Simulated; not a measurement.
# Calculated records

## A hypothetical structure for SiW

It takes space group Pm-3m (No. 221, cubic). Conventional cell: a = 3.057 Å, b = 3.057 Å, c = 3.057 Å, α = 90.00°, β = 90.00°, γ = 90.00°. Nearest to W lie 8 Si at 2.65 Å. Nearest to Si lie 8 W at 2.65 Å. Farther neighbours are not listed.

```xyz
2
Lattice="3.0566 0.0000 0.0000 0.0000 3.0566 0.0000 0.0000 0.0000 3.0566" Properties=species:S:1:pos:R:3 pbc="T T T"
W     0.0000    0.0000    0.0000
Si    1.5283    1.5283    1.5283
```

| Property | Result |
| --- | --- |
| method | DFT, PBE, plane-wave PAW, files of the set soft_1, scalar-relativistic, no spin, cell and ions relaxed at zero pressure; PAW set soft_1 |
| program | unnamed code |
| settings | cutoff 420 eV, 8×8×8 k-mesh, Fermi-Dirac occupations, smearing width 0.05 eV, PAW set soft 1 |
| cost | 1 run, 1.7 s in all on 4 threads of Arm Neoverse V2, shared host (the runs of this entry) |
| notes | Spin-orbit coupling is left out, which can matter for elements this heavy. The runs have no spin, and magnetism wasn’t tested. |
| space group, relaxed | Pm-3m |
| conventional cell | a = 3.057, b = 3.057, c = 3.057 Å; α = 90.0°, β = 90.0°, γ = 90.0° |
| volume per atom | 14.28 Å³ (guess 17.18) |

SiW relaxes to Pm-3m with a = 3.057, b = 3.057 and c = 3.057 Å. The guessed volume was 20 % too large.

[Logs are printed without paths, hosts, clocks, repeated set-up lines and the standing remarks that a program may print on its own settings, such as how far it seeks lower states.]

[Hosts, paths, dates, database ids (printed as entryN), source tags and the programs' standing remarks are cut or masked in the printed files.]
